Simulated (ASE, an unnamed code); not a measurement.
**Graphene/graphane periodic stack (74 atoms): geometry optimisation**

Aim: bring graphene/graphane periodic stack (74 atoms) to a nearby minimum of the energy and see what moves.

Main program and level: unnamed code; Kohn-Sham DFT, PBE+D4, PAW (set soft_2), plane waves.

## 1. Starting point

The cell holds 74 atoms: 50 C and 24 H. Cell: a = 8.834 Å, b = 8.834 Å, c = 8.340 Å, α = 90.0°, β = 90.0°, γ = 120.0°. It derives from C and CH. 13 cells of graphene (a = 2.46 Å, strained -0.40 %) and 12 cells of graphane (a = 2.54 Å, +0.40 %) on one hexagonal cell, twist 16.10 deg; facing planes 2.82, 2.84 Å apart; periodic along z; displaced by a Gaussian of 0.01 Å. Regions: layer 1, 26 atoms (26 C); layer 2, 48 atoms (24 C and 24 H).

## 2. Single point at the start

The forces at the start show how far the geometry lies from a minimum of this functional.

input.yaml reads:

```yaml
crystal:
  lattice:
    - [8.8342, 0.0, 0.0]
    - [-4.4171, 7.65064, 0.0]
    - [0.0, 0.0, 8.34]
  atoms:
    - { symbol: C, position: [0.25515, 0.89513, 0.99996] }
    - { symbol: C, position: [0.20566, 0.71752, 0.99917] }
    - { symbol: C, position: [0.3337, 0.66723, 0.00064] }
    - { symbol: C, position: [0.28386, 0.48637, 0.001] }
    [... 64 atom lines left out ...]
    - { symbol: H, position: [0.93384, 0.08521, 0.66009] }
    - { symbol: H, position: [0.93534, 0.92018, 0.33828] }
    - { symbol: C, position: [0.93393, 0.58817, 0.52751] }
    - { symbol: C, position: [0.93449, 0.42059, 0.47178] }
    - { symbol: H, position: [0.93558, 0.58758, 0.66032] }
    - { symbol: H, position: [0.93456, 0.42009, 0.33854] }
kpoints:
  mp_grid: { grid: [2, 2, 2] }
hamiltonian:
  xc: pbe
  dispersion: d4
scf:
  occupations: { method: fermi_dirac, width: 0.025 }
output:
  forces: true
  stress: true
  populations: true
  dos:
    method: { smearing: { sigma: 0.15 } }
    de: 0.1
    projected:
      site_lists:
        C: [C]
        H: [H]
        layer_1: [0, 1, 2, 3, 4, 5, 6, 7, 8, 9, 10, 11, 12, 13, 14, 15, 16, 17, 18, 19, 20, 21, 22, 23, 24, 25]
        layer_2: [26, 27, 28, 29, 30, 31, 32, 33, 34, 35, 36, 37, 38, 39, 40, 41, 42, 43, 44, 45, 46, 47, 48, 49, 50, 51, 52, 53, 54, 55, 56, 57, 58, 59, 60, 61, 62, 63, 64, 65, 66, 67, 68, 69, 70, 71, 72, 73]
  eigenvalues: true
```

Command:

```
$ dft run input.yaml --threads 4 --pin off --max-ram 8192MiB --backend cpu --events-out ev --progress --plain --runs-dir out
```

It took 21 s on 4 threads of Intel Xeon 6975P-C (Granite Rapids), shared host; peak memory 2.5 GiB.

The run gave:

* free energy: -12940.4271 eV
* free energy per atom: -174.8706 eV/atom
* SCF cycles: 8
* pressure: -0.3679 GPa
* r.m.s. force component: 0.4407 eV/Å
* longest force: 1.913 eV/Å
* Fermi energy: 5.47 eV
* spilling of the projection: 0.007945

The r.m.s. force component of 0.44 eV/Å and the pressure of -0.37 GPa set the starting point.

Neighbours are counted within 1.98 Å (C-C), 1.39 Å (C-H).

Length of the force by element and coordination:

| element | coordination | atoms | mean length of the force (eV/Å) | spread | least | most |
| --- | --- | --- | --- | --- | --- | --- |
| C | all | 50 | 0.832 | 0.345 | 0.320 | 1.91 |
| C | 3 | 26 | 0.776 | 0.306 | 0.320 | 1.62 |
| C | 4 | 24 | 0.891 | 0.374 | 0.333 | 1.91 |
| H | all | 24 | 0.285 | 0.163 | 0.0954 | 0.664 |

## 3. Relaxation

With the cell held, the atoms are moved downhill towards a nearby minimum.

input.yaml, the sections that differ from step 2:

```yaml
output:
  forces: true
relax:
  f_tol: 0.03
  max_steps: 144
# crystal, kpoints, hamiltonian, scf: as in step 2
```

It took 33 s on 4 threads; peak memory 2.6 GiB; 1.8 min of CPU time.

The steps of the relaxation:

```
step  energy less that of the first step (eV)  largest force component (eV/Å)
   1                                   0.0000                          1.6009
   2                                  -0.2767                          0.6924
   3                                  -0.3336                          0.0161
   4                                  -0.3336                          0.0168
```

The atoms that moved most (Å):

```
atom      dx      dy      dz  length
 C64   0.005   0.006   0.033   0.034
 H42   0.010   0.024   0.014   0.029
  C4  -0.019   0.006  -0.021   0.029
 H57  -0.005  -0.020  -0.019   0.028
 H66  -0.014   0.008   0.019   0.025
 C12   0.016  -0.001  -0.019   0.025
 C28   0.005  -0.008   0.022   0.024
 C13   0.004   0.019  -0.013   0.023
```

The relaxation changed the energy by -4.51 meV/atom, and atoms moved by 0.017 Å r.m.s., 0.034 Å at most.

## 4. Structure statistics after relaxation

Bonds before and after, by the cutoffs listed below:

```csv
pair,bonds before,bonds after,mean before (Å),mean after (Å),spread before (Å),spread after (Å)
C-C,75,75,1.477,1.476,0.066,0.063
C-H,24,24,1.106,1.109,0.012,0.000
```

Density 1.84 g/cm³, 7.617 Å³ an atom.

Pair distribution functions g(r), in bins of 0.1 Å:

| r (Å) | total | C-C | C-H | H-H |
| --- | --- | --- | --- | --- |
| 1.05 | 0.00 | 0.00 | 0.00 | 0.00 |
| 1.15 | 3.11 | 0.00 | 7.09 | 0.00 |
| 1.25 | 0.00 | 0.00 | 0.00 | 0.00 |
| 1.35 | 0.00 | 0.00 | 0.00 | 0.00 |
| 1.45 | 3.15 | 6.89 | 0.00 | 0.00 |
| 1.55 | 2.54 | 5.55 | 0.00 | 0.00 |
| 1.65 | 0.00 | 0.00 | 0.00 | 0.00 |
| 1.75 | 0.00 | 0.00 | 0.00 | 0.00 |
| 1.85 | 0.00 | 0.00 | 0.00 | 0.00 |
| 1.95 | 0.00 | 0.00 | 0.00 | 0.00 |
| 2.05 | 0.00 | 0.00 | 0.00 | 0.00 |
| 2.15 | 2.61 | 0.00 | 5.95 | 0.00 |
| 2.25 | 0.00 | 0.00 | 0.00 | 0.00 |
| 2.35 | 0.00 | 0.00 | 0.00 | 0.00 |
| 2.45 | 2.10 | 4.59 | 0.00 | 0.00 |
| 2.55 | 3.61 | 3.93 | 0.00 | 17.20 |
| 2.65 | 0.00 | 0.00 | 0.00 | 0.00 |
| 2.75 | 3.06 | 0.00 | 6.99 | 0.00 |
| 2.85 | 1.04 | 1.75 | 0.55 | 0.00 |
| 2.95 | 1.00 | 1.46 | 0.77 | 0.00 |
| 3.05 | 0.92 | 0.00 | 0.68 | 5.93 |
| 3.15 | 0.25 | 0.00 | 0.57 | 0.00 |
| 3.25 | 0.39 | 0.00 | 0.88 | 0.00 |
| 3.35 | 1.27 | 0.00 | 2.90 | 0.00 |
| 3.45 | 0.26 | 0.00 | 0.60 | 0.00 |
| 3.55 | 0.30 | 0.00 | 0.68 | 0.00 |
| 3.65 | 0.28 | 0.00 | 0.64 | 0.00 |
| 3.75 | 1.14 | 2.02 | 0.51 | 0.00 |
| 3.85 | 0.21 | 0.00 | 0.48 | 0.00 |
| 3.95 | 1.57 | 2.02 | 0.62 | 3.55 |
| 4.05 | 0.46 | 0.48 | 0.55 | 0.00 |
| 4.15 | 1.76 | 0.46 | 3.55 | 0.00 |
| 4.25 | 1.22 | 2.16 | 0.52 | 0.00 |
| 4.35 | 0.41 | 0.42 | 0.51 | 0.00 |
| 4.45 | 1.88 | 2.19 | 0.64 | 5.73 |
| 4.55 | 1.76 | 1.04 | 2.93 | 0.00 |
| 4.65 | 0.62 | 0.85 | 0.54 | 0.00 |
| 4.75 | 1.09 | 0.86 | 0.38 | 5.02 |
| 4.85 | 0.59 | 0.91 | 0.40 | 0.00 |
| 4.95 | 1.15 | 2.03 | 0.50 | 0.00 |
| 5.05 | 0.74 | 0.76 | 0.50 | 1.63 |
| 5.15 | 1.72 | 2.83 | 0.34 | 2.67 |
| 5.25 | 1.46 | 0.91 | 2.38 | 0.00 |
| 5.35 | 0.91 | 1.60 | 0.42 | 0.00 |

Bonds by pair of elements; cutoffs follow the first minimum of g(r), held within bounds set by covalent radii, and pairs that aren't listed don't count as bonded:

```
pair A-B  cutoff (Å)  bonds  mean length (Å)  spread (Å)  shortest (Å)  B about A  A about B
     C-C        1.93     75             1.48       0.063          1.41          3          3
     C-H        1.39     24             1.11           0          1.11       0.48          1
```

How many atoms have how many bonded neighbours:

```csv
element,mean,1,3,4
C,3.48,0,26,24
H,1,24,0,0
```

Bond angles (no mean is given where the spread exceeds 20°):

```csv
angle,count,mean (°),spread (°)
C-C-C,150,116,4.2
C-C-H,72,107,0
```

Bond length by coordination (bonds to H left out):

| element | coordination | atoms | mean bond length (Å) |
| --- | --- | --- | --- |
| C | 3 | 26 | 1.42 |
| C | 4 | 24 | 1.54 |

Rings of the network by King's shortest-path rule, up to 12 atoms, one path for each pair of neighbours; H, halogens, alkali and alkaline-earth atoms are left out, and the last column divides by all other atoms, bonded or not:

```
ring size (atoms)  rings  per network atom
                6     25               0.5
```

Counting bonds as in the table, 52 % of C atoms have 3 and all H atoms have 1 bonded neighbour. The C-C-C angle averages 116° with a spread of 4°. All rings counted have 6 atoms.

## 5. Single point at the relaxed geometry

The electronic structure is read at the final geometry, in a run of its own.

input.yaml reads:

```yaml
crystal:
  lattice:
    - [8.8342, 0.0, 0.0]
    - [-4.4171, 7.65064, 0.0]
    - [0.0, 0.0, 8.34]
  atoms:
    - { symbol: C, position: [0.25635, 0.89732, 0.99947] }
    - { symbol: C, position: [0.20509, 0.71783, 0.99921] }
    - { symbol: C, position: [0.33333, 0.66658, 0.9987] }
    - { symbol: C, position: [0.28204, 0.48709, 0.99848] }
    [... 64 atom lines left out ...]
    - { symbol: H, position: [0.93405, 0.08722, 0.65957] }
    - { symbol: H, position: [0.9338, 0.92055, 0.33887] }
    - { symbol: C, position: [0.93404, 0.5873, 0.52651] }
    - { symbol: C, position: [0.93399, 0.42059, 0.47182] }
    - { symbol: H, position: [0.93417, 0.58741, 0.65941] }
    - { symbol: H, position: [0.93396, 0.42051, 0.33891] }
kpoints:
  mp_grid: { grid: [2, 2, 2] }
hamiltonian:
  xc: pbe
  dispersion: d4
scf:
  occupations: { method: fermi_dirac, width: 0.025 }
output:
  forces: true
  stress: true
  populations: true
  dos:
    method: { smearing: { sigma: 0.1 } }
    de: 0.1
    projected:
      site_lists:
        C: [C]
        H: [H]
        layer_1: [0, 1, 2, 3, 4, 5, 6, 7, 8, 9, 10, 11, 12, 13, 14, 15, 16, 17, 18, 19, 20, 21, 22, 23, 24, 25]
        layer_2: [26, 27, 28, 29, 30, 31, 32, 33, 34, 35, 36, 37, 38, 39, 40, 41, 42, 43, 44, 45, 46, 47, 48, 49, 50, 51, 52, 53, 54, 55, 56, 57, 58, 59, 60, 61, 62, 63, 64, 65, 66, 67, 68, 69, 70, 71, 72, 73]
  eigenvalues: true
  write_density: true
  write_potential: true
  volumetric_format: npy
  elf: true
```

The job ended after 19 s (4 threads; peak memory 2.6 GiB; 63 s of CPU time).

The run gave:

```
free energy                : -12940.7606 eV
free energy per atom       : -174.8751 eV/atom
SCF cycles                 : 8
pressure                   : -0.2934 GPa
r.m.s. force component     : 0.006 eV/Å
longest force              : 0.01679 eV/Å
Fermi energy               : 5.402 eV
spilling of the projection : 0.007943
```

Löwdin charges by element and coordination (they lack the spilled electrons, 0.024 e an atom on average):

```
element  coordination  atoms  mean charge (e)  spread   least    most
      C           all     50          -0.0308  0.0701  -0.104  0.0368
      C             3     26           0.0365  1.0e-4  0.0363  0.0368
      C             4     24           -0.104  2.0e-4  -0.104  -0.103
      H           all     24            0.138  1.0e-4   0.138   0.139
```

By region:

```csv
region,atoms,mean length of the force (eV/Å)
layer 1,26,0.005
layer 2,48,0.012
```

Density of states as counts of states in windows of 1 eV (from the Fermi level), total and the larger projections:

```csv
from (eV),to (eV),total,C p,layer 2,layer 1,H s,C s
-14,-13,5.6,2.8,2.9,2.7,0.3,2.5
-13,-12,6.8,3.6,2.0,4.7,0.2,2.8
-12,-11,10.8,6.4,6.4,4.3,0.6,3.7
-11,-10,8.4,6.3,3.2,5.0,0.9,1.1
-10,-9,17.4,9.1,14.5,2.7,3.2,4.9
-9,-8,10.6,9.2,1.1,9.4,0.1,1.1
-8,-7,15.7,13.7,6.2,9.3,1.1,0.7
-7,-6,23.6,21.2,11.0,12.4,1.7,0.6
-6,-5,15.3,13.7,8.8,6.4,0.4,1.1
-5,-4,25.8,22.8,16.5,9.2,2.7,0.2
-4,-3,21.4,14.0,17.4,4.0,7.1,0.2
-3,-2,12.0,11.2,7.2,4.8,0.5,0.3
-2,-1,5.6,5.6,3.0,2.6,0.0,0.0
-1,0,0.9,0.9,0.9,0.0,0.0,0.0
0,1,2.5,2.5,0.0,2.5,0.0,0.0
1,2,5.0,4.8,0.0,4.8,0.0,0.0
2,3,3.2,2.9,0.1,2.8,0.1,0.0
3,4,6.8,5.1,1.0,4.9,0.8,0.1
4,5,4.1,1.4,1.9,0.8,1.0,0.3
```

Between -21 and -14 eV lie 44 more states.

The levels nearest the highest filled one (over half full), pooled over k-points and spins:

| level less the highest filled one (eV) | occupation |
| --- | --- |
| -0.948 | 2 |
| -0.948 | 2 |
| -0.0012 | 2 |
| -9.0e-4 | 2 |
| -3.0e-4 | 2 |
| 0 | 2 |
| 1.82 | 0 |
| 1.82 | 0 |
| 1.82 | 0 |
| 1.82 | 0 |
| 1.82 | 0 |
| 1.82 | 0 |

Planar average of the electrostatic potential energy along the normal, with the Fermi level as zero, after a running mean with a triangular window 4 Å wide at its base:

| height (Å) | potential energy (eV) |
| --- | --- |
| 0.0 | -9.65 |
| 0.3 | -9.05 |
| 0.4 | -8.41 |
| 0.7 | -6.75 |
| 1.0 | -4.92 |
| 1.1 | -4.01 |
| 1.4 | -2.23 |
| 1.7 | -0.73 |
| 1.8 | -0.18 |
| 2.1 | 0.27 |
| 2.4 | -0.25 |
| 2.6 | -1.51 |
| 2.8 | -2.27 |
| 3.1 | -3.85 |
| 3.3 | -5.40 |
| 3.5 | -6.16 |
| 3.8 | -7.47 |
| 4.0 | -8.24 |
| 4.2 | -8.34 |
| 4.4 | -7.91 |
| 4.7 | -6.80 |
| 4.9 | -6.09 |
| 5.1 | -4.56 |
| 5.4 | -2.99 |
| 5.6 | -2.21 |
| 5.8 | -0.76 |
| 6.1 | 0.13 |
| 6.4 | 0.11 |
| 6.5 | -0.26 |
| 6.8 | -1.54 |
| 7.1 | -3.23 |
| 7.2 | -4.14 |
| 7.5 | -5.97 |
| 7.8 | -7.74 |
| 7.9 | -8.51 |
| 8.2 | -9.52 |

Mean Löwdin charges: C -0.03, H +0.14 e (they miss 0.79 % of the electrons, so they add up to more than the cell's charge). Charges this small depend on the projection, at times even in sign.

## 6. Results

| Item | Value |
| --- | --- |
| energy change in the relaxation | -4.508 meV/atom |
| r.m.s. displacement | 0.017 Å |
| largest displacement | 0.034 Å |
| free energy per atom | -174.8751 eV/atom |
| density | 1.84 g/cm³ |
| pressure | -0.2934 GPa |
| r.m.s. force component | 0.006 eV/Å |
| wall time of the 3 DFT runs | 72 s |

**Reading.** Relaxation lowers the energy by 4.51 meV/atom and moves atoms by 0.017 Å r.m.s.; the r.m.s. force component goes from 0.44 to 0.006 eV/Å, the pressure goes from -0.37 to -0.29 GPa. By the final cutoffs no bond was broken or made. The r.m.s. move is of the size of the random displacements put into the start (0.017 Å r.m.s. in three dimensions). From the first step to the last the energy fell by 0.334 eV, and the largest move was 0.034 Å (C64). The C-H bonds go from 1.106 Å (spread 0.012) to 1.109 Å (spread 0.000). Counting bonds as in the table, 52 % of C atoms have 3 and all H atoms have 1 bonded neighbour. No gap is quoted: the bands of a honeycomb sheet meet or nearly meet at one point of the zone, so the spacing of levels depends on whether the mesh holds it and on how the neighbours disturb the sheet.

[Logs are printed without paths, hosts, clocks, repeated set-up lines and the standing remarks that a program may print on its own settings, such as how far it seeks lower states.]

[Hosts, paths, dates, database ids (printed as entryN), source tags and the programs' standing remarks are cut or masked in the printed files.]
